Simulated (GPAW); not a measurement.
### Screening of a field by 1T-SiSTe monolayer

The cell holds 3 atoms: 1 Te, 1 Si and 1 S. Its edges and angles: a = 3.532 Å, b = 3.532 Å, c = 16.999 Å, α = 90.0°, β = 90.0°, γ = 120.0°. Vacuum lies along c.

```
Te Si S
1.0
     3.53221    0.00000    0.00000
    -1.76611    3.05899    0.00000
     0.00000    0.00000   16.99880
Te Si S
1 1 1
Direct
  0.66667 0.33333 0.41179
  0.00000 0.00000 0.51423
  0.33333 0.66667 0.58820
```

| Property | Result |
| --- | --- |
| method | GPAW, PAW setups; slab in vacuum (and 2 further levels or steps) |
| program | GPAW 26.7.0 |
| settings of one run | mode pw, cutoff 400 eV, PBE, k mesh (9, 9), fermi-dirac smearing, smearing width 0.05 eV, nbands 200, dipole on, probe 4.8 Å, vac 7 Å |
| cost | 9 runs, 6.4 min in all on 1 thread of AMD EPYC 7B13 (Zen 3), shared host (the runs of this entry) |
| notes | The relaxation of atoms and cell ran in a fully periodic cell without the dipole layer, so the atoms of this polar layer felt a small spurious field. The layer’s cell and atoms come from the relaxation; spin-orbit coupling and temperature are left out. |
| work function, upper and lower face | 5.080 and 4.375 eV |
| dipole along the normal | -0.0424 e Å |
| induced dipole per field | 0.319 e Å per V/Å |
| out-of-plane polarisability per area, α/(ε0 A) | 5.33 Å |

The field induces 0.319 e Å per V/Å, a polarisable thickness α/(ε0 A) of 5.33 Å beside 3.00 Å between the outermost nuclei. A perfect conductor would give the distance between its two image planes; a dielectric of thickness t gives t(1 - 1/ε). The two faces differ by 0.71 eV, the step that the slab's dipole makes (e p/(ε0 A) gives 0.71 eV), so the dipole layer is needed.

[Logs are printed without paths, hosts, clocks, repeated set-up lines and the standing remarks that a program may print on its own settings, such as how far it seeks lower states.]

[Hosts, paths, dates, database ids (printed as entryN), source tags and the programs' standing remarks are cut or masked in the printed files.]
